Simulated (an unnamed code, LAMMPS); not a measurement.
# Structural relaxation of amorphous 86SiO2-14B2O3 (mol %) (92 atoms), part 2 of 4

Aim: bring amorphous 86SiO2-14B2O3 (mol %) (92 atoms) to a nearby minimum of the energy and see what moves.

unnamed code; Kohn-Sham DFT, PBE, PAW (set soft_2), plane waves.

The cell: 24 Si, 8 B and 60 O. The quench rate of 100 K/ps is orders of magnitude faster than experiment. The starting topology of bonds comes from the classical model. Only the Γ point is sampled in the main run, in a cell whose shortest periodic width is 11 Å.

So far. Step 3 (Single point at the start): Neighbours are counted within 2.08 Å (O-Si), 1.82 Å (O-B).

### 4. Cell and atoms relaxed

Cell and atoms are freed together, to release stress as well as forces.

input.yaml

```yaml
crystal:
  lattice:
    - [11.0277, 0.0, 0.0]
    - [0.0, 11.0277, 0.0]
    - [0.0, 0.0, 11.0277]
  atoms:
    [... the 92 atom lines of step 3 ...]
kpoints:
  mp_grid: { grid: [1, 1, 1] }
hamiltonian:
  xc: pbe
scf:
  occupations: { method: fermi_dirac, width: 0.025 }
output:
  forces: true
relax:
  f_tol: 0.04
  max_steps: 250
  cell: {}
```

The run is started by

```bash
$ dft run input.yaml --threads 4 --pin off --max-ram 8192MiB --backend cpu --events-out ev --progress --plain --runs-dir out
```

Numbers of over 12 decimals in the logs are rounded to 6 here.

The program printed:

```text
[...]
Crystal: 92 atoms, lattice volume = 1341.080 Å³
Basis set: ecut = 420 eV, 26145 PW (Γ), exchange–correlation on 150×150×150 points (8 copies of the dense FFT grid, shifted against one another)
Bands: 332, of which v1, the nominal top of the filled ones, is band 240 counted from 1 (239 counted from 0)
Symmetry: 1 space group operations
[...]
k-points: 1
[...]
SCF iter   1: F=—  HF=-50638.155830 eV  |F-HF|=—  |Δ(HF+E_count)|=         —  Δρ=4.98e-3  dr2=7.38e-1  ethr=1.77e-3  ⟨swp⟩=7.0  Hψ=1650  notcnv=0  defer=61
[...]
SCF iter  18: F=-50637.910661 eV  HF=-50637.910661 eV  |F-HF|=5.86e-9  |Δ(HF+E_count)|=   1.33e-8  Δρ=5.01e-7  dr2=6.68e-9  ethr=2.08e-11  ⟨swp⟩=4.0  Hψ=760  notcnv=0
SCF 1 converged in 18 iterations: F = -50637.910661 eV  dr2 = 6.68e-9
[...]
relax step   1: F+E_penalty+E_count = -50637.91066075 eV  Δ(F+E_penalty+E_count) = +0.000e0 eV  max|allowed force component| = 2.989e0 eV/Å  Δτ_max = 0.0000 Å  P = -2.522 GPa  Ω = 1341.080 Å³  (18 SCF iters, dr2 threshold 1.00e-7 eV, accepted)
[... from here on, the SCF cycles and remarks between the steps are left out ...]
relax step   2: F+E_penalty+E_count = -50639.79207665 eV  Δ(F+E_penalty+E_count) = -1.881e0 eV  max|allowed force component| = 2.101e0 eV/Å  Δτ_max = 0.1146 Å  P = -1.149 GPa  Ω = 1335.957 Å³  energy of the carried Pulay correction = +1.753e-2 eV  (8 SCF iters, dr2 threshold 9.20e-6 eV, accepted)
relax step   3: F+E_penalty+E_count = -50641.14991905 eV  Δ(F+E_penalty+E_count) = -1.358e0 eV  max|allowed force component| = 7.181e-1 eV/Å  Δτ_max = 0.1585 Å  P = +0.447 GPa  Ω = 1325.209 Å³  energy of the carried Pulay correction = +5.451e-2 eV  (8 SCF iters, dr2 threshold 9.20e-6 eV, accepted)
relax step   4: F+E_penalty+E_count = -50641.38106203 eV  Δ(F+E_penalty+E_count) = -2.311e-1 eV  max|allowed force component| = 5.968e-1 eV/Å  Δτ_max = 0.1358 Å  P = +0.043 GPa  Ω = 1324.692 Å³  energy of the carried Pulay correction = +5.630e-2 eV  (7 SCF iters, dr2 threshold 9.20e-6 eV, accepted)
relax step   5: F+E_penalty+E_count = -50641.71465047 eV  Δ(F+E_penalty+E_count) = -3.336e-1 eV  max|allowed force component| = 3.478e-1 eV/Å  Δτ_max = 0.2000 Å  P = +0.039 GPa  Ω = 1315.839 Å³  energy of the carried Pulay correction = +8.700e-2 eV  (7 SCF iters, dr2 threshold 9.20e-6 eV, accepted)
relax step   6: F+E_penalty+E_count = -50641.84661170 eV  Δ(F+E_penalty+E_count) = -1.320e-1 eV  max|allowed force component| = 5.007e-1 eV/Å  Δτ_max = 0.1392 Å  P = -0.465 GPa  Ω = 1314.733 Å³  energy of the carried Pulay correction = +9.085e-2 eV  (7 SCF iters, dr2 threshold 7.56e-6 eV, accepted)
relax step   7: F+E_penalty+E_count = -50641.99608659 eV  Δ(F+E_penalty+E_count) = -1.495e-1 eV  max|allowed force component| = 4.012e-1 eV/Å  Δτ_max = 0.2000 Å  P = +0.113 GPa  Ω = 1312.307 Å³  energy of the carried Pulay correction = +9.931e-2 eV  (7 SCF iters, dr2 threshold 9.20e-6 eV, accepted)
relax step   8: F+E_penalty+E_count = -50642.03982162 eV  Δ(F+E_penalty+E_count) = -4.374e-2 eV  max|allowed force component| = 1.971e-1 eV/Å  Δτ_max = 0.0725 Å  P = -0.128 GPa  Ω = 1313.645 Å³  energy of the carried Pulay correction = +9.464e-2 eV  (7 SCF iters, dr2 threshold 9.20e-6 eV, accepted)
relax step   9: F+E_penalty+E_count = -50642.09459672 eV  Δ(F+E_penalty+E_count) = -5.478e-2 eV  max|allowed force component| = 3.987e-1 eV/Å  Δτ_max = 0.1491 Å  P = +0.058 GPa  Ω = 1308.006 Å³  energy of the carried Pulay correction = +1.143e-1 eV  (8 SCF iters, dr2 threshold 2.43e-6 eV, accepted)
relax step  10: F+E_penalty+E_count = -50642.17003583 eV  Δ(F+E_penalty+E_count) = -7.544e-2 eV  max|allowed force component| = 6.160e-1 eV/Å  Δτ_max = 0.1349 Å  P = -0.083 GPa  Ω = 1304.152 Å³  energy of the carried Pulay correction = +1.278e-1 eV  (7 SCF iters, dr2 threshold 9.20e-6 eV, accepted)
relax step  11: F+E_penalty+E_count = -50642.38102685 eV  Δ(F+E_penalty+E_count) = -2.110e-1 eV  max|allowed force component| = 1.198e0 eV/Å  Δτ_max = 0.1905 Å  P = -0.081 GPa  Ω = 1299.554 Å³  energy of the carried Pulay correction = +1.440e-1 eV  (7 SCF iters, dr2 threshold 9.20e-6 eV, accepted)
relax step  12: F+E_penalty+E_count = -50642.67829724 eV  Δ(F+E_penalty+E_count) = -2.973e-1 eV  max|allowed force component| = 5.585e-1 eV/Å  Δτ_max = 0.2000 Å  P = -0.024 GPa  Ω = 1293.532 Å³  energy of the carried Pulay correction = +1.653e-1 eV  (7 SCF iters, dr2 threshold 9.20e-6 eV, accepted)
relax step  13: F+E_penalty+E_count = -50642.59471329 eV  Δ(F+E_penalty+E_count) = +8.358e-2 eV  max|allowed force component| = 2.625e0 eV/Å  Δτ_max = 0.1966 Å  P = +0.529 GPa  Ω = 1291.835 Å³  energy of the carried Pulay correction = +1.713e-1 eV  (7 SCF iters, dr2 threshold 9.20e-6 eV, rejected (line search))
relax step  14: F+E_penalty+E_count = -50642.78197461 eV  Δ(F+E_penalty+E_count) = -1.037e-1 eV  max|allowed force component| = 4.326e-1 eV/Å  Δτ_max = 0.0983 Å  P = +0.009 GPa  Ω = 1296.621 Å³  energy of the carried Pulay correction = +1.544e-1 eV  (12 SCF iters, accepted)
[...]
relax step  43: F+E_penalty+E_count = -50643.44570268 eV  Δ(F+E_penalty+E_count) = -1.403e-2 eV  max|allowed force component| = 1.434e-1 eV/Å  Δτ_max = 0.2000 Å  P = +0.008 GPa  Ω = 1276.103 Å³  energy of the carried Pulay correction = +2.274e-1 eV  (7 SCF iters, dr2 threshold 1.36e-6 eV, accepted)
relax step  44: F+E_penalty+E_count = -50643.44682685 eV  Δ(F+E_penalty+E_count) = -1.124e-3 eV  max|allowed force component| = 1.466e-1 eV/Å  Δτ_max = 0.1186 Å  P = +0.146 GPa  Ω = 1277.560 Å³  energy of the carried Pulay correction = +2.221e-1 eV  (7 SCF iters, dr2 threshold 1.29e-6 eV, accepted)
relax step  45: F+E_penalty+E_count = -50643.41155520 eV  Δ(F+E_penalty+E_count) = +3.527e-2 eV  max|allowed force component| = 2.278e-1 eV/Å  Δτ_max = 0.1571 Å  P = -0.044 GPa  Ω = 1279.133 Å³  energy of the carried Pulay correction = +2.165e-1 eV  (7 SCF iters, dr2 threshold 1.34e-6 eV, rejected (line search))
relax step  46: F+E_penalty+E_count = -50643.43935034 eV  Δ(F+E_penalty+E_count) = +7.477e-3 eV  max|allowed force component| = 2.433e-1 eV/Å  Δτ_max = 0.0471 Å  P = -0.213 GPa  Ω = 1278.349 Å³  energy of the carried Pulay correction = +2.193e-1 eV  (10 SCF iters, rejected (line search))
relax step  47: F+E_penalty+E_count = -50643.45201067 eV  Δ(F+E_penalty+E_count) = -5.184e-3 eV  max|allowed force component| = 9.270e-2 eV/Å  Δτ_max = 0.0235 Å  P = +0.099 GPa  Ω = 1277.375 Å³  energy of the carried Pulay correction = +2.228e-1 eV  (10 SCF iters, accepted)
relax step  48: F+E_penalty+E_count = -50643.45348104 eV  Δ(F+E_penalty+E_count) = -1.470e-3 eV  max|allowed force component| = 3.656e-2 eV/Å  Δτ_max = 0.0410 Å  P = -0.014 GPa  Ω = 1277.801 Å³  energy of the carried Pulay correction = +2.213e-1 eV  (7 SCF iters, dr2 threshold 5.37e-7 eV, accepted)
relax step  49: F+E_penalty+E_count = -50643.38914922 eV  Δ(F+E_penalty+E_count) = +6.433e-2 eV  max|allowed force component| = 3.440e-2 eV/Å  Δτ_max = 0.0000 Å  P = -0.164 GPa  Ω = 1277.801 Å³  stress off target by 3.93e-1 GPa  SCF on the basis re-selected at this cell (its energy is not comparable with the rows above)  (7 SCF iters)
relax step  50: F+E_penalty+E_count = -50643.40544367 eV  Δ(F+E_penalty+E_count) = -1.629e-2 eV  max|allowed force component| = 1.447e-1 eV/Å  Δτ_max = 0.0962 Å  P = +0.220 GPa  Ω = 1268.019 Å³  energy of the carried Pulay correction = +3.432e-2 eV  (8 SCF iters, dr2 threshold 3.87e-7 eV, rejected (line search))
relax step  51: F+E_penalty+E_count = -50643.41246098 eV  Δ(F+E_penalty+E_count) = -2.331e-2 eV  max|allowed force component| = 6.174e-2 eV/Å  Δτ_max = 0.0268 Å  P = -0.002 GPa  Ω = 1273.705 Å³  energy of the carried Pulay correction = +1.452e-2 eV  (10 SCF iters, accepted)
relax step  52: F+E_penalty+E_count = -50643.41385204 eV  Δ(F+E_penalty+E_count) = -1.391e-3 eV  max|allowed force component| = 1.028e-1 eV/Å  Δτ_max = 0.0356 Å  P = +0.011 GPa  Ω = 1272.232 Å³  energy of the carried Pulay correction = +1.955e-2 eV  (7 SCF iters, dr2 threshold 2.38e-7 eV, rejected (line search))
relax step  53: F+E_penalty+E_count = -50643.41402673 eV  Δ(F+E_penalty+E_count) = -1.566e-3 eV  max|allowed force component| = 1.045e-1 eV/Å  Δτ_max = 0.0177 Å  P = +0.015 GPa  Ω = 1273.330 Å³  energy of the carried Pulay correction = +1.584e-2 eV  (10 SCF iters, accepted)
relax step  54: F+E_penalty+E_count = -50643.41409193 eV  Δ(F+E_penalty+E_count) = -6.520e-5 eV  max|allowed force component| = 2.035e-2 eV/Å  Δτ_max = 0.0171 Å  P = +0.004 GPa  Ω = 1273.699 Å³  energy of the carried Pulay correction = +1.455e-2 eV  (6 SCF iters, dr2 threshold 6.83e-7 eV, accepted)
relax step  55: F+E_penalty+E_count = -50643.40292818 eV  Δ(F+E_penalty+E_count) = +1.116e-2 eV  max|allowed force component| = 2.037e-2 eV/Å  Δτ_max = 0.0000 Å  P = -0.011 GPa  Ω = 1273.699 Å³  stress off target by 4.68e-2 GPa  SCF on the basis re-selected at this cell (its energy is not comparable with the rows above)  (6 SCF iters)
[...]
SCF converged after 6 iterations
Free energy (F): -50643.402928 eV
[...]
Internal energy: -50643.402928 eV  (E = F + TS)
E sigma→0 (E₀):  -50643.402928 eV
Fermi energy:    4.231183 eV
[...]
--- Forces (eV/Å), atoms counted from 1 ---
  atom   1  Si    -0.01017689     0.00140793    -0.00369790
  atom   2  Si     0.00554274    -0.00268268    -0.00172102
  atom   3  Si    -0.00106656     0.00628526     0.00003388
  atom   4  Si    -0.00640551     0.00268033    -0.01844674
  atom   5  Si     0.00251511    -0.00006584     0.01194525
  atom   6  Si     0.00798660    -0.00214861    -0.01164726
  atom   7  Si     0.00710725     0.00035064     0.00436617
  atom   8  Si    -0.00596015     0.00380864     0.00316425
  atom   9  Si    -0.01499192     0.01195803    -0.01216460
  atom  10  Si     0.00539671    -0.00954884     0.00138624
  atom  11  Si     0.00288974     0.00780597    -0.00998714
  atom  12  Si    -0.00267329    -0.00990595    -0.00000468
  atom  13  Si     0.01104806     0.00053836     0.00102569
  atom  14  Si     0.00294447     0.00065984     0.00470710
[...]
atom  91  O     -0.00041471    -0.00126870     0.00134652
  atom  92  O      0.01489774    -0.00050129     0.00039111
  max |Σ_I F_I| component: 1.07e-5 eV/Å
--- Stress (GPa, compression-positive) ---
       -0.009652       0.008323      -0.032112
        0.008316      -0.011329      -0.023754
       -0.032117      -0.023750      -0.010874
  P = ⅓ Tr σ = -0.0106 GPa (-0.106 kbar)
--- Relaxed structure (53 steps of the walk, 43 accepted, 2 SCFs on fresh bases) ---
  F+E_penalty+E_count = -50643.40292818 eV   max|allowed force component| = 2.037e-2 eV/Å   (the final SCF, on the basis selected at the relaxed cell)
  cell:  # Å, volume = 1273.6986 Å³
    - [10.687962, 0.128467, -0.398085]
    - [0.128467, 10.981447, -0.286397]
    - [-0.398085, -0.286397, 10.875637]
  atoms:
    - { symbol: Si, position: [0.441732, 0.777743, 0.903020] }
    - { symbol: Si, position: [-0.00772342, 0.050270, 0.952989] }
    - { symbol: Si, position: [0.519543, 0.786039, 0.289165] }
    - { symbol: Si, position: [0.769662, 0.453557, 0.937699] }
[...]
- { symbol: O, position: [0.310789, 0.00470425, 0.328974] }
```

The job ended after 13 min (4 threads of Arm Neoverse V1, shared host; peak memory 1.5 GiB; 49 min of CPU time).

Relaxation path (22 of 55):

| step | energy less that of the first step (eV) | largest force component (eV/Å) | pressure (GPa) | volume (Å³) |
| --- | --- | --- | --- | --- |
| 1 | 0.0000 | 2.9889 | -2.52 | 1341.08 |
| 4 | -3.4704 | 0.5968 | 0.04 | 1324.69 |
| 6 | -3.9360 | 0.5007 | -0.47 | 1314.73 |
| 9 | -4.1839 | 0.3987 | 0.06 | 1308.01 |
| 11 | -4.4704 | 1.1981 | -0.08 | 1299.55 |
| 14 | -4.8713 | 0.4326 | 0.01 | 1296.62 |
| 16 | -4.8894 | 1.0457 | -0.10 | 1295.42 |
| 19 | -4.9583 | 0.1963 | -0.03 | 1293.30 |
| 22 | -5.0045 | 0.2759 | 0.08 | 1287.80 |
| 24 | -5.1103 | 0.5838 | -0.06 | 1278.60 |
| 27 | -5.2346 | 0.1057 | -0.03 | 1278.97 |
| 29 | -5.2471 | 0.3585 | -0.13 | 1278.58 |
| 32 | -5.2885 | 0.3154 | -0.18 | 1285.67 |
| 34 | -5.3244 | 0.6886 | 0.21 | 1276.95 |
| 37 | -5.4768 | 0.1409 | 0.04 | 1279.55 |
| 40 | -5.5007 | 0.1313 | 0.04 | 1279.76 |
| 42 | -5.5210 | 0.1476 | -0.12 | 1279.12 |
| 45 | -5.5009 | 0.2278 | -0.04 | 1279.13 |
| 47 | -5.5413 | 0.0927 | 0.10 | 1277.38 |
| 50 | -5.4948 | 0.1447 | 0.22 | 1268.02 |
| 52 | -5.5032 | 0.1028 | 0.01 | 1272.23 |
| 55* | -5.4923 | 0.0204 | -0.01 | 1273.70 |

Relaxation steps marked * repeat the geometry before them on a plane-wave basis chosen anew for their cell, so energy and pressure can jump there. Other such steps can lie between the rows shown. Relaxation steps 13, 16, 21, 25, 34, 38, 45, 46 and 2 more were tried and not accepted.

| cell as run | before | after | change |
| --- | --- | --- | --- |
| a (Å) | 11.028 | 10.696 | -3.0 % |
| b (Å) | 11.028 | 10.986 | -0.4 % |
| c (Å) | 11.028 | 10.887 | -1.3 % |
| α (°) | 90.00 | 93.02 | +3.4 % |
| β (°) | 90.00 | 94.25 | +4.7 % |
| γ (°) | 90.00 | 88.59 | -1.6 % |
| volume (Å³/atom) | 14.58 | 13.84 | -5.0 % |

The atoms that moved most (Å, as changes of fractional coordinates times the final cell):

| atom | dx | dy | dz | length |
| --- | --- | --- | --- | --- |
| O49 | 0.336 | -1.091 | -0.571 | 1.277 |
| B26 | 0.856 | -0.254 | 0.536 | 1.041 |
| Si15 | 0.190 | -0.727 | -0.694 | 1.023 |
| O40 | 0.920 | -0.432 | 0.001 | 1.017 |
| O84 | -0.425 | -0.668 | -0.383 | 0.879 |
| O70 | 0.793 | -0.235 | 0.101 | 0.833 |
| O33 | 0.451 | -0.481 | 0.507 | 0.831 |
| O85 | -0.231 | 0.121 | -0.769 | 0.811 |

The relaxation changed the energy by -59.7 meV/atom, and atoms moved by 0.53 Å r.m.s., 1.3 Å at most.

### 5. Structure statistics after relaxation

Bonds before and after, by the cutoffs listed below:

| pair | bonds before | bonds after | mean before (Å) | mean after (Å) | spread before (Å) | spread after (Å) |
| --- | --- | --- | --- | --- | --- | --- |
| O-Si | 95 | 96 | 1.634 | 1.638 | 0.015 | 0.042 |
| O-B | 24 | 25 | 1.394 | 1.393 | 0.005 | 0.044 |

Density 2.24 g/cm³, 13.84 Å³ an atom.

Pair distribution functions g(r), in bins of 0.2 Å:

| r (Å) | total | O-O | O-Si | O-B | Si-Si | Si-B | B-B |
| --- | --- | --- | --- | --- | --- | --- | --- |
| 1.30 | 1.33 | 0.00 | 0.00 | 11.75 | 0.00 | 0.00 | 0.00 |
| 1.50 | 0.55 | 0.00 | 0.99 | 1.91 | 0.00 | 0.00 | 0.00 |
| 1.70 | 3.88 | 0.00 | 11.41 | 0.00 | 0.00 | 0.00 | 0.00 |
| 1.90 | 0.07 | 0.00 | 0.21 | 0.00 | 0.00 | 0.00 | 0.00 |
| 2.10 | 0.00 | 0.00 | 0.00 | 0.00 | 0.00 | 0.00 | 0.00 |
| 2.30 | 0.30 | 0.71 | 0.00 | 0.00 | 0.00 | 0.00 | 0.00 |
| 2.50 | 0.83 | 1.77 | 0.00 | 0.18 | 0.00 | 0.41 | 4.97 |
| 2.70 | 1.97 | 4.31 | 0.00 | 0.00 | 0.00 | 2.85 | 0.00 |
| 2.90 | 0.71 | 0.75 | 0.08 | 0.61 | 2.25 | 3.13 | 0.00 |
| 3.10 | 0.88 | 0.65 | 0.29 | 1.31 | 4.61 | 0.57 | 1.73 |
| 3.30 | 0.77 | 0.49 | 1.25 | 0.80 | 0.50 | 0.00 | 1.43 |
| 3.50 | 0.87 | 0.62 | 1.15 | 1.62 | 0.00 | 0.43 | 1.24 |
| 3.70 | 1.02 | 0.79 | 1.27 | 1.62 | 0.37 | 0.59 | 1.18 |
| 3.90 | 1.08 | 0.55 | 1.70 | 1.67 | 0.45 | 1.04 | 0.00 |
| 4.10 | 1.08 | 0.60 | 1.59 | 1.64 | 0.53 | 0.78 | 2.82 |
| 4.30 | 1.09 | 0.91 | 1.48 | 0.57 | 1.15 | 1.28 | 0.00 |
| 4.50 | 0.77 | 1.03 | 0.50 | 0.57 | 0.51 | 1.19 | 0.79 |
| 4.70 | 1.09 | 1.46 | 0.65 | 0.81 | 1.28 | 1.19 | 2.16 |
| 4.90 | 1.00 | 1.39 | 0.54 | 0.66 | 0.95 | 1.76 | 0.66 |
| 5.10 | 1.04 | 1.29 | 0.70 | 0.76 | 1.42 | 1.43 | 1.82 |

Bonds by pair of elements; cutoffs follow the first minimum of g(r), held within bounds set by covalent radii, and pairs that aren't listed don't count as bonded:

| pair A-B | cutoff (Å) | bonds | mean length (Å) | spread (Å) | shortest (Å) | B about A | A about B |
| --- | --- | --- | --- | --- | --- | --- | --- |
| O-Si | 2.16 | 96 | 1.64 | 0.042 | 1.59 | 1.6 | 4 |
| O-B | 1.83 | 25 | 1.39 | 0.044 | 1.35 | 0.417 | 3.12 |

How many atoms have how many bonded neighbours:

| element | mean | 2 | 3 | 4 |
| --- | --- | --- | --- | --- |
| B | 3.12 | 0 | 7 | 1 |
| O | 2.02 | 59 | 1 | 0 |
| Si | 4 | 0 | 0 | 24 |

Bond angles, per cent of each kind in bins of 5°:

| angle (°) | O-Si-O | Si-O-Si | O-B-O | B-O-Si |
| --- | --- | --- | --- | --- |
| 90–95 | 0.7 | 0.0 | 0.0 | 0.0 |
| 95–100 | 0.7 | 0.0 | 0.0 | 0.0 |
| 100–105 | 15.3 | 0.0 | 0.0 | 0.0 |
| 105–110 | 38.9 | 0.0 | 14.8 | 0.0 |
| 110–115 | 29.2 | 0.0 | 18.5 | 4.8 |
| 115–120 | 13.2 | 5.1 | 18.5 | 4.8 |
| 120–125 | 2.1 | 10.3 | 44.4 | 4.8 |
| 125–130 | 0.0 | 7.7 | 3.7 | 19.0 |
| 130–135 | 0.0 | 20.5 | 0.0 | 4.8 |
| 135–140 | 0.0 | 12.8 | 0.0 | 14.3 |
| 140–145 | 0.0 | 12.8 | 0.0 | 4.8 |
| 145–150 | 0.0 | 15.4 | 0.0 | 4.8 |
| 150–155 | 0.0 | 7.7 | 0.0 | 19.0 |
| 155–160 | 0.0 | 5.1 | 0.0 | 14.3 |
| 160–165 | 0.0 | 0.0 | 0.0 | 0.0 |
| 165–170 | 0.0 | 2.6 | 0.0 | 4.8 |

Bond angles (no mean is given where the spread exceeds 20°):

| angle | count | mean (°) | spread (°) |
| --- | --- | --- | --- |
| O-Si-O | 144 | 109 | 4.9 |
| Si-O-Si | 39 | 138 | 11.5 |
| O-B-O | 27 | 118 | 5.6 |
| B-O-Si | 21 | 140 | 14.6 |
| B-O-B | 2 | 137 | 2.3 |

Oxygen atoms by the number of network formers (Si, P, Ge, B, Al, As, Ga) bound to them:

| network formers bound to O | O atoms | per cent |
| --- | --- | --- |
| 0 | 0 | 0 |
| 1 | 0 | 0 |
| 2 | 59 | 98.3 |
| 3 | 1 | 1.7 |

Network units: each former by its oxygen neighbours and how many of them bridge to another former:

| former | O neighbours | bridging O | atoms |
| --- | --- | --- | --- |
| Si | 4 | 4 | 24 |
| B | 3 | 3 | 7 |
| B | 4 | 4 | 1 |

Bond length by coordination (bonds to H left out):

| element | coordination | atoms | mean bond length (Å) |
| --- | --- | --- | --- |
| B | 3 | 7 | 1.38 |
| B | 4 | 1 | 1.49 |
| O | 2 | 59 | 1.58 |
| O | 3 | 1 | 1.83 |

Rings of the network by King's shortest-path rule, up to 12 atoms, one path for each pair of neighbours; H, halogens, alkali and alkaline-earth atoms are left out, and the last column divides by all other atoms, bonded or not:

| ring size (atoms) | rings | per network atom |
| --- | --- | --- |
| 6 | 1 | 0.011 |
| 8 | 5 | 0.054 |
| 10 | 6 | 0.065 |
| 12 | 16 | 0.174 |

By these cutoffs 88 % of B atoms have 3, 98 % of O atoms have 2 and all Si atoms have 4 bonded neighbours. The O-Si-O angle averages 109° with a spread of 5°. 98 % of the oxygens bridge two formers (Si and B) and 0 % are non-bridging; 2 % join three. The commonest Si unit has 4 oxygens, 4 of them shared with other formers (24 of 24 atoms). Rings of 12 atoms are the most common (57 % of those counted); sizes run from 6 to 12, where the search stops.

(Part 2 of 4 ends here.)

[Logs are printed without paths, hosts, clocks, repeated set-up lines and the standing remarks that a program may print on its own settings, such as how far it seeks lower states.]

[Hosts, paths, dates, database ids (printed as entryN), source tags and the programs' standing remarks are cut or masked in the printed files.]
